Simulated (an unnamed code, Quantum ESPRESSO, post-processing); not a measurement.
# Fe(100), 5 layers against a metal electrode, part 5 of 9

How does the Fermi level of Fe(100), 5 layers move as charge is added against a counter-electrode?

Quantum ESPRESSO 7.5; plane-wave DFT, PBE, GBRV ultrasoft pseudopotentials; geometry by the unnamed code with PAW datasets.

So far. Step 6 (Self-consistent run: charge 0.0124 e): The electrode's potential over the Fermi level goes from 3.870 to 4.788 eV, the far face's from 3.865 to 3.863 eV. Step 7 (Ground state: charge 0.0247 e): The electrode's potential over the Fermi level goes from 4.788 to 5.722 eV, the far face's from 3.863 to 3.860 eV.

**8. Ground state: charge 0.0494 e**

Input file q5.in:

```
&control
  prefix = 'q5'
  outdir = './out'
  pseudo_dir = './pseudo'
  calculation = 'scf'
  tprnfor = .true.
/
&system
  ibrav = 0
  nat = 5
  ntyp = 1
  ecutwfc = 40
  ecutrho = 200
  occupations = 'smearing'
  smearing = 'mv'
  degauss = 0.02
  assume_isolated = 'esm'
  esm_bc = 'bc3'
  tot_charge = 0.0494
  nspin = 2
  starting_magnetization(1) = 0.42
/
&electrons
  conv_thr = 1e-08
  mixing_beta = 0.4
  electron_maxstep = 120
  mixing_mode = 'local-TF'
  startingpot = 'file'
/
ATOMIC_SPECIES
  Fe  55.8450  fe_pbe_v1.5.uspp.F.UPF
CELL_PARAMETERS angstrom
  2.87000000000000 0.00000000000000 0.00000000000000
  0.00000000000000 2.87000000000000 0.00000000000000
  0.00000000000000 0.00000000000000 20.74000000000000
ATOMIC_POSITIONS crystal
  Fe  0.000000000000 0.000000000000 -0.015867203850
  Fe  0.500000000000 0.500000000000 0.053322767150
  Fe  0.000000000000 0.000000000000 0.122512738250
  Fe  0.500000000000 0.500000000000 0.191857729732
  Fe  -0.000000000000 0.000000000000 0.256947242423
K_POINTS automatic
  8 8 1 0 0 0
```

On the command line:

```bash
> cp -r out/q4.save out/q5.save
> OMP_NUM_THREADS=1 mpirun -n 4 pw.x -nk 4 -in q5.in > q5.out
```

The log of the run:

```text
[banner, memory and clock lines left out]
Program PWSCF v.7.5 starts
[...]
Message from routine setup:
[...]
number of electrons       =        79.95
     number of Kohn-Sham states=           48
     kinetic-energy cutoff     =      40.0000  Ry
     charge density cutoff     =     200.0000  Ry
[...]
number of k points=    15  Marzari-Vanderbilt smearing, width (Ry)=  0.0200
[...]
Dense  grid:    55129 G-vectors     FFT dimensions: (  25,  25, 180)
[...]
The initial density is read from file :
[...]
negative rho (up, down):  3.499E-04 7.484E-04
     Starting wfcs are   65 randomized atomic wfcs
[...]
negative rho (up, down):  4.975E-04 7.226E-04
[...]
estimated scf accuracy    <       5.39376614 Ry
     total magnetization       =    12.97 Bohr mag/cell
     absolute magnetization    =    13.59 Bohr mag/cell
[...]
negative rho (up, down):  5.082E-04 7.602E-04
[...]
estimated scf accuracy    <       1.51764808 Ry
     total magnetization       =    13.16 Bohr mag/cell
     absolute magnetization    =    13.85 Bohr mag/cell
[...]
negative rho (up, down):  5.591E-04 8.051E-04
[...]
estimated scf accuracy    <       0.15196902 Ry
     total magnetization       =    13.54 Bohr mag/cell
     absolute magnetization    =    14.16 Bohr mag/cell
[...]
negative rho (up, down):  5.732E-04 8.314E-04
[...]
estimated scf accuracy    <       0.04087939 Ry
     total magnetization       =    13.43 Bohr mag/cell
     absolute magnetization    =    14.06 Bohr mag/cell
[...]
negative rho (up, down):  3.567E-04 6.227E-04
[...]
estimated scf accuracy    <       0.00965539 Ry
     total magnetization       =    13.56 Bohr mag/cell
     absolute magnetization    =    14.18 Bohr mag/cell
[...]
negative rho (up, down):  2.212E-04 4.700E-04
[...]
estimated scf accuracy    <       0.03061400 Ry
     total magnetization       =    13.59 Bohr mag/cell
     absolute magnetization    =    14.21 Bohr mag/cell
[...]
negative rho (up, down):  1.018E-04 3.147E-04
[...]
estimated scf accuracy    <       0.02259590 Ry
     total magnetization       =    13.63 Bohr mag/cell
     absolute magnetization    =    14.24 Bohr mag/cell
[...]
negative rho (up, down):  4.113E-05 2.016E-04
[...]
estimated scf accuracy    <       0.01220663 Ry
     total magnetization       =    13.64 Bohr mag/cell
     absolute magnetization    =    14.24 Bohr mag/cell
[...]
negative rho (up, down):  2.218E-05 1.500E-04
[...]
estimated scf accuracy    <       0.00380770 Ry
     total magnetization       =    13.64 Bohr mag/cell
     absolute magnetization    =    14.25 Bohr mag/cell
[...]
negative rho (up, down):  1.438E-05 1.238E-04
[...]
estimated scf accuracy    <       0.00219895 Ry
     total magnetization       =    13.65 Bohr mag/cell
     absolute magnetization    =    14.25 Bohr mag/cell
[...]
negative rho (up, down):  1.657E-05 1.439E-04
[...]
estimated scf accuracy    <       0.00036831 Ry
     total magnetization       =    13.64 Bohr mag/cell
     absolute magnetization    =    14.25 Bohr mag/cell
[...]
negative rho (up, down):  2.095E-05 1.629E-04
[...]
estimated scf accuracy    <       0.00042788 Ry
     total magnetization       =    13.64 Bohr mag/cell
     absolute magnetization    =    14.25 Bohr mag/cell
[...]
negative rho (up, down):  2.981E-05 2.029E-04
[...]
estimated scf accuracy    <       0.00031347 Ry
     total magnetization       =    13.63 Bohr mag/cell
     absolute magnetization    =    14.24 Bohr mag/cell
[...]
negative rho (up, down):  7.266E-05 3.433E-04
[...]
estimated scf accuracy    <       0.00045205 Ry
     total magnetization       =    13.63 Bohr mag/cell
     absolute magnetization    =    14.24 Bohr mag/cell
[...]
negative rho (up, down):  9.387E-05 3.957E-04
[...]
estimated scf accuracy    <       0.00026606 Ry
     total magnetization       =    13.64 Bohr mag/cell
     absolute magnetization    =    14.25 Bohr mag/cell
[...]
negative rho (up, down):  1.421E-04 4.793E-04
[...]
estimated scf accuracy    <       0.00028301 Ry
     total magnetization       =    13.64 Bohr mag/cell
     absolute magnetization    =    14.25 Bohr mag/cell
[...]
negative rho (up, down):  2.901E-04 6.851E-04
[...]
estimated scf accuracy    <       0.00004897 Ry
     total magnetization       =    13.64 Bohr mag/cell
     absolute magnetization    =    14.25 Bohr mag/cell
[...]
negative rho (up, down):  3.062E-04 7.031E-04
[...]
estimated scf accuracy    <       0.00002055 Ry
     total magnetization       =    13.64 Bohr mag/cell
     absolute magnetization    =    14.25 Bohr mag/cell
[...]
negative rho (up, down):  3.261E-04 7.272E-04
[...]
estimated scf accuracy    <       0.00003827 Ry
     total magnetization       =    13.64 Bohr mag/cell
     absolute magnetization    =    14.25 Bohr mag/cell
[...]
negative rho (up, down):  3.011E-04 7.031E-04
[...]
estimated scf accuracy    <       0.00003769 Ry
     total magnetization       =    13.64 Bohr mag/cell
     absolute magnetization    =    14.25 Bohr mag/cell
[...]
negative rho (up, down):  3.149E-04 7.203E-04
[...]
estimated scf accuracy    <       0.00001128 Ry
     total magnetization       =    13.64 Bohr mag/cell
     absolute magnetization    =    14.25 Bohr mag/cell
[...]
negative rho (up, down):  3.382E-04 7.478E-04
[...]
estimated scf accuracy    <       0.00000694 Ry
     total magnetization       =    13.64 Bohr mag/cell
     absolute magnetization    =    14.25 Bohr mag/cell
[...]
negative rho (up, down):  3.445E-04 7.559E-04
[...]
estimated scf accuracy    <       0.00000139 Ry
     total magnetization       =    13.64 Bohr mag/cell
     absolute magnetization    =    14.25 Bohr mag/cell
[...]
negative rho (up, down):  3.391E-04 7.502E-04
[...]
estimated scf accuracy    <       0.00000165 Ry
     total magnetization       =    13.64 Bohr mag/cell
     absolute magnetization    =    14.25 Bohr mag/cell
[...]
negative rho (up, down):  3.429E-04 7.540E-04
[...]
estimated scf accuracy    <       0.00000161 Ry
     total magnetization       =    13.64 Bohr mag/cell
     absolute magnetization    =    14.25 Bohr mag/cell
[...]
negative rho (up, down):  3.538E-04 7.663E-04
[...]
estimated scf accuracy    <       0.00000043 Ry
     total magnetization       =    13.64 Bohr mag/cell
     absolute magnetization    =    14.25 Bohr mag/cell
[...]
negative rho (up, down):  3.702E-04 7.847E-04
[...]
estimated scf accuracy    <       0.00000037 Ry
     total magnetization       =    13.64 Bohr mag/cell
     absolute magnetization    =    14.25 Bohr mag/cell
[...]
negative rho (up, down):  3.704E-04 7.852E-04
[...]
estimated scf accuracy    <       0.00000017 Ry
     total magnetization       =    13.64 Bohr mag/cell
     absolute magnetization    =    14.25 Bohr mag/cell
[...]
negative rho (up, down):  3.689E-04 7.835E-04
[...]
estimated scf accuracy    <       0.00000005 Ry
     total magnetization       =    13.64 Bohr mag/cell
     absolute magnetization    =    14.25 Bohr mag/cell
[...]
negative rho (up, down):  3.688E-04 7.833E-04
[...]
estimated scf accuracy    <       0.00000002 Ry
     total magnetization       =    13.64 Bohr mag/cell
     absolute magnetization    =    14.25 Bohr mag/cell
[...]
negative rho (up, down):  3.682E-04 7.826E-04
[...]
estimated scf accuracy    <       0.00000001 Ry
     total magnetization       =    13.64 Bohr mag/cell
     absolute magnetization    =    14.25 Bohr mag/cell
[...]
negative rho (up, down):  3.676E-04 7.818E-04
[...]
the Fermi energy is    -7.6483 ev
!    total energy              =   -1251.52874384 Ry
     estimated scf accuracy    <          3.0E-09 Ry
     smearing contrib. (-TS)   =       0.00186551 Ry
     internal energy E=F+TS    =   -1251.53060935 Ry
[...]
one-electron contribution =  -69544.43132674 Ry
     hartree contribution      =   34744.00742610 Ry
     xc contribution           =    -146.01932454 Ry
     ewald contribution        =   33694.91261583 Ry
     total magnetization       =    13.64 Bohr mag/cell
     absolute magnetization    =    14.25 Bohr mag/cell
     convergence has been achieved in  32 iterations
     negative rho (up, down):  3.676E-04 7.818E-04
[...]
Total force =     0.025077     Total SCF correction =     0.000506
[...]
```

Numbers from this step:

* Fermi energy: -7.648 eV
* magnetization: 13.64 μB
* absolute magnetization: 14.25 μB
* site moments: 3.002, 2.481, 2.617, 2.420, 2.997 μB
* vacuum line at the lower end of the cell, over the Fermi level: 3.868 eV
* slope of the potential above: 1.089 eV/Å
* vacuum line at the upper end of the cell, over the Fermi level: 7.652 eV

The electrode's potential over the Fermi level goes from 5.722 to 7.652 eV, the far face's from 3.860 to 3.868 eV.

Gauss's law asks for a slope of 180.95 q/A = 1.085 eV/Å in the gap; the run gives 1.089.

Each curve counts from the Fermi level of its own run.

The potential energy (potential at -0.0247 e) oscillates, so the rows of the table below give means over windows of 1.44 Å about each position, cut where the curve ends. Its maxima inside the range that stand out by 2 % of the span (Å: eV): 0.3: -5.72, 1.8: -5.53, 3.2: -5.53, 4.6: -7.13, 7.5: 3.43. Its minima: -0.3: -16.9, 1.1: -16.8, 2.5: -16.8, 4.0: -16.9, 5.3: -17.0.

The runs together. Table of potential energy by z; means over each step:

| z (Å) | potential at -0.0247 e (eV) | potential at -0.0124 e (eV) | potential at 0 e (eV) | potential at 0.0124 e (eV) | potential at 0.0247 e (eV) | potential at 0.0494 e (eV) |
| --- | --- | --- | --- | --- | --- | --- |
| -9.65 | 3.87 | 3.86 | 3.86 | 3.86 | 3.86 | 3.87 |
| -8.21 | 3.86 | 3.86 | 3.86 | 3.86 | 3.86 | 3.87 |
| -6.77 | 3.86 | 3.86 | 3.86 | 3.86 | 3.86 | 3.87 |
| -5.33 | 3.86 | 3.85 | 3.86 | 3.86 | 3.86 | 3.87 |
| -3.89 | 3.84 | 3.84 | 3.85 | 3.85 | 3.85 | 3.85 |
| -2.45 | 3.52 | 3.52 | 3.53 | 3.53 | 3.52 | 3.53 |
| -1.01 | -5.06 | -5.06 | -5.06 | -5.06 | -5.06 | -5.05 |
| 0.43 | -11.3 | -11.3 | -11.3 | -11.3 | -11.3 | -11.3 |
| 1.87 | -11.2 | -11.2 | -11.2 | -11.2 | -11.2 | -11.2 |
| 3.31 | -11.2 | -11.2 | -11.2 | -11.2 | -11.2 | -11.2 |
| 4.75 | -12.4 | -12.4 | -12.4 | -12.4 | -12.4 | -12.4 |
| 6.19 | -2.61 | -2.62 | -2.62 | -2.62 | -2.61 | -2.59 |
| 7.63 | 3.33 | 3.48 | 3.66 | 3.86 | 4.08 | 4.55 |
| 9.07 | 2.85 | 3.33 | 3.86 | 4.43 | 5.01 | 6.23 |

**9. Potential against charge, and the capacitance**

This step gave:

* mean capacitance (straight-line fit): 2.615 μF/cm²
* effective gap ε₀/C: 3.386 Å

Electrode's potential less the Fermi level against charge of the slab:

| charge of the slab (1e13 e/cm²) | electrode's potential less the Fermi level (eV) |
| --- | --- |
| -3.00 | 2.16 |
| -1.51 | 2.99 |
| 0.00 | 3.87 |
| 1.51 | 4.79 |
| 3.00 | 5.72 |
| 6.00 | 7.65 |

The differential capacitance by charge of the slab:

| charge of the slab (1e13 e/cm²) | differential capacitance (μF/cm²) |
| --- | --- |
| -2.25 | 2.88 |
| -0.75 | 2.73 |
| 0.75 | 2.63 |
| 2.25 | 2.56 |
| 4.50 | 2.49 |

[end of part 5 of 9]

[Logs are printed without paths, hosts, clocks, repeated set-up lines and the standing remarks that a program may print on its own settings, such as how far it seeks lower states.]

[Hosts, paths, dates, database ids (printed as entryN), source tags and the programs' standing remarks are cut or masked in the printed files.]

[Maps of the electrostatic potential energy from the unnamed code leave out the sawtooth potential of an applied field or a dipole correction, so their vacuum need not be flat; planar profiles and work functions include it.]
